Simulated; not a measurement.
# CoSi2/ZnS/CoSi2: the effect of an inserted layer, part 5 of 6

Aim: how does a layer inserted at one face change the conductance of CoSi2/ZnS/CoSi2? Both electrodes are CoSi2 fluorite(111); the barrier is ZnS wurtzite(0001) (whole bilayers). In the first transport cell, after relaxation, the nearest pair of electrode and barrier is Si–S at 2.33 Å, along the normal, at the lower face and Si–Zn at 2.50 Å, along the normal, at the upper one. Added layers are forced onto the same net, whatever their own spacing. All share a net of side 3.79 Å, which strains the lower electrode by +0.0 % and the barrier by -1.6 %, against typed lattice constants near PBE's. The first steps treat the bulk electrodes alone.

PBE DFT, plane waves, PAW files (the session's first sound run).

So far, transmission at the Fermi level (a spin, zone mean): step 4 (T(E) of the junction, inserted clean, atomic planes in the barrier 4) 0.0450; step 5 (conductance, inserted clean, atomic planes in the barrier 4) 0.0335. Also channels of the lower lead: step 4 1.27; step 5 1.31.

**7. T(E) of the junction, inserted 1 monolayer of Ta at the left face, gap between the electrodes 10.37 Å**

This step: PBE DFT, plane waves, PAW files; ballistic transmission by layer matching between semi-infinite leads.

System of this step: CoSi2/1 monolayer of Ta/ZnS/CoSi2. The cell holds 57 atoms: 18 Co, 34 Si, 1 Ta, 2 S and 2 Zn. Its edges and angles: a = 3.790 Å, b = 3.790 Å, c = 75.089 Å, α = 90.0°, β = 90.0°, γ = 120.0°. Regions: left electrode, 26 atoms (9 Co and 17 Si); barrier, 5 atoms (1 Ta, 2 S and 2 Zn); right electrode, 26 atoms (17 Si and 9 Co). Vacuum lies along c.

A wide window again for the changed junction, to set beside the clean one.

input.yaml

```yaml
crystal:
  lattice:
    - [3.79, 0.0, 0.0]
    - [-1.895, 3.2822362803, 0.0]
    - [0.0, 0.0, 75.0890629629]
  atoms:
    - { symbol: Co, position: [0.66666667, 0.33333333, 0.0932226309] }
    - { symbol: Si, position: [0.0, 0.0, 0.103490737] }
    - { symbol: Si, position: [0.66666667, 0.33333333, 0.1241274736] }
    - { symbol: Co, position: [0.0, 0.0, 0.1343955797] }
    - { symbol: Si, position: [0.33333333, 0.66666667, 0.1446636858] }
    - { symbol: Si, position: [0.0, 0.0, 0.1653004223] }
    - { symbol: Co, position: [0.33333333, 0.66666667, 0.1755685284] }
    - { symbol: Si, position: [0.66666667, 0.33333333, 0.1858366345] }
    - { symbol: Si, position: [0.33333333, 0.66666667, 0.2064733711] }
    - { symbol: Co, position: [0.66666667, 0.33333333, 0.2167414772] }
    - { symbol: Si, position: [0.0, 0.0, 0.2270095833] }
    - { symbol: Si, position: [0.66666667, 0.33333333, 0.2476463199] }
    - { symbol: Co, position: [0.0, 0.0, 0.257914426] }
    - { symbol: Si, position: [0.33333333, 0.66666667, 0.2681825321] }
    - { symbol: Si, position: [0.0, 0.0, 0.2888192687] }
    - { symbol: Co, position: [0.33333333, 0.66666667, 0.2990873748] }
    - { symbol: Si, position: [0.66666667, 0.33333333, 0.3093554809] }
    - { symbol: Si, position: [0.33333333, 0.66666667, 0.3299922174] }
    - { symbol: Co, position: [0.66666667, 0.33333333, 0.3402603235] }
    - { symbol: Si, position: [0.0, 0.0, 0.3505284296] }
    - { symbol: Si, position: [0.66666667, 0.33333333, 0.3711651662] }
    - { symbol: Co, position: [0.0, 0.0, 0.3814332723] }
    - { symbol: Si, position: [0.33333333, 0.66666667, 0.3917013784] }
    - { symbol: Si, position: [0.0, 0.0, 0.412338115] }
    - { symbol: Co, position: [0.33333333, 0.66666667, 0.4226062211] }
    - { symbol: Si, position: [0.66666667, 0.33333333, 0.4312702185] }
    - { symbol: Ta, position: [0.0, 0.0, 0.4487449656] }
    - { symbol: S, position: [0.0, 0.0, 0.4814651296] }
    - { symbol: Zn, position: [0.33333333, 0.66666667, 0.4932671504] }
    - { symbol: S, position: [0.33333333, 0.66666667, 0.5243937538] }
    - { symbol: Zn, position: [0.0, 0.0, 0.5361781338] }
    - { symbol: Si, position: [0.0, 0.0, 0.5693376729] }
    - { symbol: Co, position: [0.33333333, 0.66666667, 0.5773937789] }
    - { symbol: Si, position: [0.66666667, 0.33333333, 0.587661885] }
    - { symbol: Si, position: [0.33333333, 0.66666667, 0.6082986216] }
    - { symbol: Co, position: [0.66666667, 0.33333333, 0.6185667277] }
    - { symbol: Si, position: [0.0, 0.0, 0.6288348338] }
    - { symbol: Si, position: [0.66666667, 0.33333333, 0.6494715704] }
    - { symbol: Co, position: [0.0, 0.0, 0.6597396765] }
    - { symbol: Si, position: [0.33333333, 0.66666667, 0.6700077826] }
    - { symbol: Si, position: [0.0, 0.0, 0.6906445191] }
    - { symbol: Co, position: [0.33333333, 0.66666667, 0.7009126252] }
    - { symbol: Si, position: [0.66666667, 0.33333333, 0.7111807313] }
    - { symbol: Si, position: [0.33333333, 0.66666667, 0.7318174679] }
    - { symbol: Co, position: [0.66666667, 0.33333333, 0.742085574] }
    - { symbol: Si, position: [0.0, 0.0, 0.7523536801] }
    - { symbol: Si, position: [0.66666667, 0.33333333, 0.7729904167] }
    - { symbol: Co, position: [0.0, 0.0, 0.7832585228] }
    - { symbol: Si, position: [0.33333333, 0.66666667, 0.7935266289] }
    - { symbol: Si, position: [0.0, 0.0, 0.8141633655] }
    - { symbol: Co, position: [0.33333333, 0.66666667, 0.8244314716] }
    - { symbol: Si, position: [0.66666667, 0.33333333, 0.8346995777] }
    - { symbol: Si, position: [0.33333333, 0.66666667, 0.8553363142] }
    - { symbol: Co, position: [0.66666667, 0.33333333, 0.8656044203] }
    - { symbol: Si, position: [0.0, 0.0, 0.8758725264] }
    - { symbol: Si, position: [0.66666667, 0.33333333, 0.896509263] }
    - { symbol: Co, position: [0.0, 0.0, 0.9067773691] }
kpoints:
  mp_grid: { grid: [8, 8, 1] }
scf:
  occupations: { method: fermi_dirac, width: 0.1 }
  max_iter: 150
hamiltonian:
  xc: pbe
output:
  transmission:
    kmesh: [12, 12]
    e_range: [-3, 3]
    de: 0.1
    leads: [[11, 14], [43, 46]]
  dos: { projected: true, e_range: [-6, 5], de: 0.05 }
  write_potential: true
  write_density: true
  volumetric_format: npy
  elf: true
```

Command:

```
> dft run input.yaml --threads 8 --pin off --max-ram 24576MiB --backend cpu --events-out ev --progress --plain --runs-dir out
```

Numbers of over 12 decimals in the logs are rounded to 6 here.

What it wrote:

```text
[...]
Crystal: 57 atoms, lattice volume = 934.084 Å³
Basis set: ecut = 420 eV, 18311 PW (Γ)
Bands: 303, of which v1, the nominal top of the filled ones, is band 246 counted from 1 (245 counted from 0)
Symmetry: 6 space group operations
[...]
k-points: 10 of 64 (time reversal used)
[...]
SCF iter   1: F=—  HF=-132284.925041 eV  |F-HF|=—  |Δ(HF+E_count)|=         —  Δρ=9.35e-3  dr2=2.42e1  ethr=1.77e-3  ⟨swp⟩=8.3  Hψ=14524  notcnv=0  defer=130
[...]
SCF iter  12: F=-132284.837906 eV  HF=-132284.837905 eV  |F-HF|=1.15e-7  |Δ(HF+E_count)|=   1.74e-7  Δρ=1.53e-6  dr2=5.11e-8  ethr=2.04e-11  ⟨swp⟩=18.2  Hψ=13332  notcnv=0
SCF 1 converged in 12 iterations: F = -132284.837906 eV  dr2 = 5.11e-8
[...]
transmission: 142 of 1349 steps passed
transmission: 273 of 1349 steps passed
[...]
transmission: 1349 of 1349 steps passed
[...]
SCF converged after 12 iterations
Free energy (F): -132284.837906 eV
[...]
Internal energy: -132284.039792 eV  (E = F + TS)
E sigma→0 (E₀):  -132284.438849 eV
Entropy (-TS):   -0.798113 eV (-14.002 meV/atom)
Fermi energy:    9.447169 eV
[...]
--- Band table (eV; the first three rows and the last of 10) ---
  k-point 0: bands = [... 242 lower, 10.8654, 10.9385, 10.9385, 11.1094, 11.1094, 11.2504, 11.3356, 11.3968, ... 53 higher]
  k-point 1: bands = [... 242 lower, 10.4270, 10.5577, 10.6563, 10.6605, 10.7200, 10.7393, 10.8996, 10.9079, ... 53 higher]
  k-point 2: bands = [... 242 lower, 9.7353, 9.7685, 9.8883, 9.9501, 9.9969, 10.2208, 10.2713, 10.2718, ... 53 higher]
  k-point 9: bands = [... 242 lower, 8.8686, 8.8739, 8.9092, 8.9140, 8.9324, 8.9331, 8.9651, 8.9665, ... 53 higher]
--- Transmission ---
  basis      : 109 plane waves across, 71 finite elements along
  points     : 19, standing for a mesh of 12 x 12
[...]
channels       : 1.270833e0 a spin
[...]
slowest decay  : 0.1550 /Å at (0.4167, 0.0833)
[...]
channels       : 1.270833e0 a spin
[...]
slowest decay  : 0.1537 /Å at (0.4167, 0.0833)
  junction   : crystal 0 to crystal 1, 20.91 to 54.18 Å
    transmission   : 4.863202e-2 a spin
[...]
```

Wall time 4.5 min (8 threads of Intel Xeon Platinum 8259CL at 2.50GHz (Skylake/Cascade Lake), shared host); peak memory 10 GiB.

This step gave:

| Property | Result |
| --- | --- |
| free energy | -132284.8379 eV |
| Fermi energy | 9.447 eV |
| transmission at the Fermi level (a spin, zone mean) | 0.04863 |
| channels of the lower lead | 1.271 |
| channels of the upper lead | 1.271 |
| potential step in the lower lead | 13.5 meV |

One spin. Table of transmission, zone mean by energy, zero at the Fermi level:

energy (eV), transmission, zone mean and a bar:
```
    -3.00      0.033 ###
    -2.70      0.031 ##
    -2.60      0.052 ####
    -2.40      0.064 #####
    -2.30      0.087 ########
    -2.10      0.022 ##
    -1.90      0.021 #
    -1.60      0.016 #
    -1.30      0.005 
    -1.00      0.008 
    -0.70      0.013 #
    -0.40      0.040 ###
    -0.20      0.156 ##############
    -0.10      0.093 ########
     0.00      0.049 ####
     0.10      0.031 ##
     0.40      0.018 #
     0.70      0.011 #
     1.00      0.015 #
     1.30      0.046 ####
     1.60      0.116 ##########
     1.90      0.042 ###
     2.10      0.163 ###############
     2.40      0.326 ##############################
     2.70      0.253 #######################
     3.00      0.173 ################
```

One spin. Open channels, zone mean against energy, zero at the Fermi level:

```csv
energy (eV),lower lead,upper lead
-3.00,1.52,1.52
-2.80,1.31,1.31
-2.70,1.19,1.19
-2.50,1.15,1.15
-2.40,1.27,1.27
-2.20,1.56,1.56
-2.00,1.49,1.49
-1.90,1.88,1.88
-1.70,2.04,2.04
-1.50,1.19,1.28
-1.40,0.944,0.944
-1.20,1.59,1.59
-1.10,1.76,1.76
-0.90,1.55,1.55
-0.70,1.88,1.88
-0.60,1.88,1.88
-0.40,1.73,1.73
-0.20,1.56,1.56
-0.10,1.35,1.35
0.00,1.27,1.27
0.10,1.23,1.23
0.20,1.15,1.15
0.40,1.02,1.02
0.60,0.896,0.896
0.70,0.896,0.896
0.90,0.597,0.597
1.10,0.556,0.556
1.20,0.597,0.597
1.40,0.431,0.431
1.50,0.514,0.514
1.70,0.924,0.924
1.90,1.05,1.05
2.00,1.30,1.30
2.20,1.63,1.63
2.40,2.09,2.09
2.50,1.80,1.80
2.70,1.35,1.35
2.80,1.23,1.23
3.00,0.833,0.833
```

Transmission over k1 and k2. At 0.0000 eV from the Fermi level.

Ten even steps from '0' (0.000) to '9' (0.149):
```
093003900000
036404630000
004699640000
000976790000
034962269430
096672127669
003496226943
000009767900
000004699640
000003640463
000000930039
000000000000
```
Columns: k1 (b1) from -0.5 to 0.417; rows upwards: k2 (b2) from -0.5 to 0.417.

Open channels of the lower lead over k1 and k2. At 0.0000 eV from the Fermi level.

Values, 12 rows by 12 columns:
```
0.00 1.00 1.00 1.00 1.00 1.00 1.00 0.00 0.00 0.00 0.00 0.00
1.00 1.00 2.00 2.00 1.00 2.00 2.00 1.00 1.00 0.00 0.00 0.00
1.00 1.00 2.00 2.00 2.00 2.00 2.00 2.00 1.00 1.00 0.00 0.00
1.00 1.00 1.00 2.00 3.00 3.00 3.00 2.00 1.00 1.00 1.00 0.00
0.00 1.00 2.00 2.00 3.00 3.00 3.00 3.00 2.00 2.00 1.00 0.00
0.00 1.00 2.00 2.00 3.00 3.00 3.00 3.00 3.00 2.00 2.00 1.00
0.00 0.00 1.00 2.00 2.00 3.00 3.00 3.00 3.00 2.00 2.00 1.00
1.00 0.00 1.00 1.00 1.00 2.00 3.00 3.00 3.00 2.00 1.00 1.00
1.00 0.00 0.00 1.00 1.00 2.00 2.00 2.00 2.00 2.00 2.00 1.00
1.00 0.00 0.00 0.00 1.00 1.00 2.00 2.00 1.00 2.00 2.00 1.00
0.00 0.00 0.00 0.00 0.00 0.00 1.00 1.00 1.00 1.00 1.00 1.00
0.00 0.00 1.00 1.00 1.00 0.00 0.00 0.00 1.00 1.00 1.00 0.00
```
Columns: k1 (b1) from -0.5 to 0.417; rows upwards: k2 (b2) from -0.5 to 0.417.

Projected DOS an atom over height of the atomic layer and energy from the Fermi level. Layers: Co Si Si Co Si Si Co Si Si Co Si Si Co Si Si Co Si Si Co Si Si Co Si Si Co Si Ta S Zn S Zn Si Co Si Si Co Si Si Co Si Si Co Si Si Co Si Si Co Si Si Co Si Si Co Si Si Co; projections on atoms miss part of the total, and the computed bands can run out at the top of the range; a column is the mean of 4 neighbouring layers, the last of those left over.

Values in states/eV, 22 rows by 15 columns, each cell a mean:
```
0.23 0.25 0.24 0.20 0.23 0.25 0.27 0.18 0.24 0.24 0.24 0.23 0.27 0.27 0.14
0.35 0.43 0.43 0.37 0.40 0.43 0.36 0.28 0.39 0.40 0.41 0.39 0.45 0.43 0.17
0.26 0.48 0.60 0.62 0.59 0.53 0.37 0.31 0.57 0.65 0.64 0.60 0.54 0.34 0.11
0.42 0.34 0.21 0.21 0.20 0.22 0.28 0.28 0.22 0.19 0.19 0.22 0.27 0.43 0.34
0.44 0.42 0.39 0.33 0.40 0.44 0.51 0.33 0.35 0.36 0.36 0.36 0.43 0.43 0.55
0.62 0.50 0.57 0.60 0.58 0.54 0.73 0.22 0.52 0.62 0.60 0.57 0.53 0.54 0.78
0.41 0.32 0.29 0.32 0.30 0.34 0.73 0.11 0.26 0.28 0.29 0.33 0.30 0.35 0.46
0.32 0.11 0.10 0.10 0.10 0.18 0.53 0.09 0.14 0.11 0.10 0.10 0.11 0.23 0.53
0.33 0.15 0.15 0.17 0.15 0.16 0.43 0.18 0.29 0.16 0.15 0.16 0.14 0.20 0.61
0.43 0.23 0.24 0.27 0.22 0.19 0.49 0.13 0.30 0.21 0.24 0.27 0.23 0.27 0.89
0.98 0.49 0.45 0.54 0.44 0.35 0.74 0.17 0.60 0.46 0.45 0.55 0.49 0.45 2.53
1.82 0.66 0.71 1.01 0.74 0.59 0.42 0.17 0.98 0.76 0.71 1.03 0.68 0.55 5.54
1.95 0.83 0.81 1.38 0.82 0.93 0.72 0.15 1.46 0.77 0.80 1.38 0.82 0.92 4.22
1.71 1.30 1.26 2.37 1.24 1.20 0.90 0.29 2.26 1.30 1.28 2.32 1.29 1.30 1.81
0.83 0.63 0.66 1.08 0.66 0.76 1.36 0.61 1.21 0.63 0.65 1.10 0.62 0.73 0.76
0.85 0.52 0.50 0.72 0.49 0.49 0.99 0.56 0.65 0.49 0.50 0.70 0.51 0.72 0.74
0.78 0.52 0.52 0.67 0.54 0.49 1.14 0.76 0.64 0.57 0.55 0.68 0.56 0.76 0.53
0.78 0.94 0.95 1.07 0.95 0.74 0.77 0.36 0.96 0.90 0.93 1.07 0.92 0.88 0.32
0.38 0.60 0.62 0.67 0.63 0.69 0.80 0.40 0.68 0.63 0.62 0.65 0.62 0.49 0.13
0.26 0.41 0.42 0.39 0.39 0.46 0.68 0.33 0.37 0.40 0.39 0.39 0.41 0.34 0.09
0.19 0.28 0.26 0.25 0.29 0.34 0.42 0.35 0.28 0.27 0.28 0.25 0.27 0.26 0.07
0.18 0.29 0.27 0.25 0.26 0.28 0.39 0.45 0.23 0.26 0.27 0.24 0.27 0.25 0.06
```
Columns: height of the atomic layer (Å) from 8.55 to 68.1 (not evenly spaced); rows upwards: energy from the Fermi level (eV) from -6 to 5.

Electrostatic potential energy in the ca plane at fractional y = 0.000, with atoms of Si and Co and Ta and S and Zn within 0.2 Å of it. With pseudopotentials it is smooth inside the atoms' cores, unlike the true potential.

Ten even steps from '0' (-53 eV) to '9' (13 eV), each cell a mean:
```
97300378510168720148873001588434479999986323
98754789854689864578986434789755799999998656
99988999988899988889998778899988999999999889
99999999999999999999999999999999999999999999
88999999899989999988899999999999999999999999
89999999999999999998899999999999999999999999
99999999999999999999999888999999999999999999
99877899876799986789987656899877899999998777
98522588631379741268985112688533589999996434
97200278400058620037873000487444379999985323
```
Columns run along c (16.0 Å, from fractional 0.33 to 0.55 of the cell; values clipped at the 3rd and 97th percentile), rows up along a (3.8 Å). Atoms in or near the plane, at fractional coordinates: Si at (0.35, 0.00), Co at (0.38, 0.00), Si at (0.41, 0.00), Ta at (0.45, 0.00), S at (0.48, 0.00), Zn at (0.54, 0.00).

ELF in the ca plane at fractional y = 0.000, with atoms of Si and Co and Ta and S and Zn within 0.2 Å of it. It is the smooth field of the valence electrons, not physical close to the nuclei.

Ten even steps from '0' (0.00) to '9' (0.97), each cell a mean:
```
47426962474224531654653883278510011100014874
56422322465456542366622788887410012111124775
55443234455565544322211467774210134321113566
33455555433444455532211123322111356653111234
33356665333333456654321001111112467764100122
33456665333333456543321011211112467764100123
44444444444554455422111345653111245532112345
55422223455566543245412678886310122211124676
56424642475235531566743786688510011100024874
47428972474323422641553872057510001100014874
```
Columns run along c (16.0 Å, from fractional 0.36 to 0.57 of the cell), rows up along a (3.8 Å). Atoms in or near the plane, at fractional coordinates: Co at (0.38, 0.00), Si at (0.41, 0.00), Ta at (0.45, 0.00), S at (0.48, 0.00), Zn at (0.54, 0.00), Si at (0.57, 0.00).

Valence density in the ca plane at fractional y = 0.000, with atoms of Si and Co and Ta and S and Zn within 0.2 Å of it. It is the smooth field of the valence electrons, not physical close to the nuclei.

Values in units of 1e0 e/Å³, 6 rows by 16 columns, each cell a mean:
```
3.6 0.8 0.9 0.8 0.1 0.1 3.7 4.2 0.3 0.3 0.3 0.1 0.1 0.3 0.3 1.6
0.6 0.2 0.4 0.4 0.1 0.1 0.3 0.2 0.2 0.4 0.3 0.2 0.2 0.4 0.3 0.3
0.2 0.1 0.1 0.2 0.1 0.2 0.3 0.1 0.1 0.3 0.4 0.3 0.4 0.4 0.2 0.3
0.2 0.1 0.1 0.2 0.1 0.2 0.3 0.1 0.1 0.3 0.4 0.3 0.4 0.3 0.2 0.3
1.4 0.3 0.6 0.5 0.1 0.1 0.5 0.5 0.2 0.4 0.3 0.1 0.2 0.4 0.3 0.5
4.0 1.0 0.9 0.8 0.1 0.1 7.2 8.3 0.4 0.2 0.2 0.1 0.1 0.3 0.3 2.6
```
Columns run along c (16.0 Å, from fractional 0.45 to 0.66 of the cell), rows up along a (3.8 Å). Atoms in or near the plane, at fractional coordinates: Ta at (0.45, 0.00), S at (0.48, 0.00), Zn at (0.54, 0.00), Si at (0.57, 0.00), Si at (0.63, 0.00).

At the Fermi level the transmission is 0.049, as a zone mean for one spin on this coarse mesh. In the worse lead the potential repeats within 14 meV, which the program lets pass.

**8. Conductance, inserted 1 monolayer of Ta at the left face, gap between the electrodes 10.37 Å**

The conductance of the changed junction, on the mesh and energies of the first conductance run.

Edit input.yaml of step 7 so:

```diff
@@ -72,10 +72,5 @@
   transmission:
-    kmesh: [12, 12]
-    e_range: [-3, 3]
-    de: 0.1
+    kmesh: [24, 24]
+    e_range: [-0.26, 0.27]
+    de: 0.0375
     leads: [[11, 14], [43, 46]]
-  dos: { projected: true, e_range: [-6, 5], de: 0.05 }
-  write_potential: true
-  write_density: true
-  volumetric_format: npy
-  elf: true
```

What it wrote:

```text
[...]
Crystal: 57 atoms, lattice volume = 934.084 Å³
Basis set: ecut = 420 eV, 18311 PW (Γ)
Bands: 303, of which v1, the nominal top of the filled ones, is band 246 counted from 1 (245 counted from 0)
Symmetry: 6 space group operations
[...]
k-points: 10 of 64 (time reversal used)
[...]
SCF iter   1: F=—  HF=-132284.925041 eV  |F-HF|=—  |Δ(HF+E_count)|=         —  Δρ=9.35e-3  dr2=2.42e1  ethr=1.77e-3  ⟨swp⟩=8.3  Hψ=14524  notcnv=0  defer=130
[...]
SCF iter  12: F=-132284.837906 eV  HF=-132284.837905 eV  |F-HF|=1.15e-7  |Δ(HF+E_count)|=   1.74e-7  Δρ=1.53e-6  dr2=5.11e-8  ethr=2.04e-11  ⟨swp⟩=18.2  Hψ=13332  notcnv=0
SCF 1 converged in 12 iterations: F = -132284.837906 eV  dr2 = 5.11e-8
[...]
transmission: 344 of 3416 steps passed
transmission: 688 of 3416 steps passed
[...]
transmission: 3416 of 3416 steps passed
SCF converged after 12 iterations
Free energy (F): -132284.837906 eV
[...]
Internal energy: -132284.039792 eV  (E = F + TS)
E sigma→0 (E₀):  -132284.438849 eV
Entropy (-TS):   -0.798113 eV (-14.002 meV/atom)
Fermi energy:    9.447169 eV
[...]
--- Band table (eV; the first three rows and the last of 10) ---
  k-point 0: bands = [... 242 lower, 10.8654, 10.9385, 10.9385, 11.1094, 11.1094, 11.2504, 11.3356, 11.3968, ... 53 higher]
  k-point 1: bands = [... 242 lower, 10.4270, 10.5577, 10.6563, 10.6605, 10.7200, 10.7393, 10.8996, 10.9079, ... 53 higher]
  k-point 2: bands = [... 242 lower, 9.7353, 9.7685, 9.8883, 9.9501, 9.9969, 10.2208, 10.2713, 10.2718, ... 53 higher]
  k-point 9: bands = [... 242 lower, 8.8686, 8.8739, 8.9092, 8.9140, 8.9324, 8.9331, 8.9651, 8.9665, ... 53 higher]
--- Transmission ---
  basis      : 109 plane waves across, 56 finite elements along
  points     : 61, standing for a mesh of 24 x 24
[...]
filled         : 16.1 meV over the level at which it is neutral
    channels       : 1.286458e0 a spin
[...]
slowest decay  : 0.0255 /Å at (0.2917, 0.2500)
[...]
filled         : 14.1 meV over the level at which it is neutral
    channels       : 1.286458e0 a spin
[...]
slowest decay  : 0.0188 /Å at (0.2917, 0.2500)
  junction   : crystal 0 to crystal 1, 20.91 to 54.18 Å
    transmission   : 4.672045e-2 a spin
[...]
resistance     : 2.8088e-2 Ω µm² beyond half of each lead's own
```

The job ended after 4.9 min (8 threads; peak memory 9.7 GiB; 31 min of CPU time).

This step gave:

| Quantity | Value |
| --- | --- |
| transmission at the Fermi level (a spin, zone mean) | 0.04672 |
| channels of the lower lead | 1.286 |
| channels of the upper lead | 1.286 |
| ballistic conductance of the lower lead | 8.07e14 S/m² |
| junction conductance | 3.41e13 S/m² |
| error estimates by source, in the log's order | 1.6, 2.9, 12.1, 18, 14 % |
| resistance-area product beyond the leads | 0.02809 Ω um² |

One spin. Table of transmission, zone mean by energy, zero at the Fermi level:

```csv
energy (eV),"transmission, zone mean"
-0.260,0.143
-0.223,0.157
-0.185,0.147
-0.147,0.125
-0.110,0.106
-0.072,0.0883
-0.035,0.0792
0.003,0.0467
0.040,0.0361
0.077,0.0299
0.115,0.0263
0.152,0.0234
0.190,0.0219
0.228,0.0215
0.265,0.0212
```

One spin. The open channels, zone mean, lower lead = upper lead by energy, zero at the Fermi level:

```csv
energy (eV),"open channels, zone mean, lower lead = upper lead"
-0.260,1.54
-0.223,1.54
-0.185,1.49
-0.147,1.44
-0.110,1.40
-0.072,1.38
-0.035,1.32
0.003,1.29
0.040,1.26
0.077,1.21
0.115,1.21
0.152,1.20
0.190,1.16
0.228,1.14
0.265,1.09
```

Transmission over k1 and k2. At 0.0025 eV from the Fermi level.

Ten even steps from '0' (0.000) to '9' (0.254):
```
000200000020000000000000
009310000013900000000000
023320000002332000000000
001233210123321000000000
000033323323330000000000
000023365456332000000000
000012665555662100000000
000003554434455300000000
000013454322345431000000
021022553211123552201200
003233654211112456332300
009333364311011346333390
000323365421111245633230
000210225532111235522012
000000013454322345431000
000000000355443445530000
000000000126655556621000
000000000023365456332000
000000000003332332333000
000000000012332101233210
000000000023320000002332
000000000000931000001390
000000000000002000000200
000000000000000000000000
```
Columns: k1 (b1) from -0.5 to 0.458; rows upwards: k2 (b2) from -0.5 to 0.458.

G = 3.4e13 S/m² (1/G = 0.0293 Ω µm²), 1.8 times the clean junction. The largest error estimate is 18 %, from the leads' potential steps. In the worse lead the potential repeats within 14 meV, which the program lets pass, though it still puts 18 % of error on the junction's conductance through them.

(Continued in part 6 of 6.)

[Logs are printed without paths, hosts, clocks, repeated set-up lines and the standing remarks that a program may print on its own settings, such as how far it seeks lower states.]

[Hosts, paths, dates, database ids (printed as entryN), source tags and the programs' standing remarks are cut or masked in the printed files.]
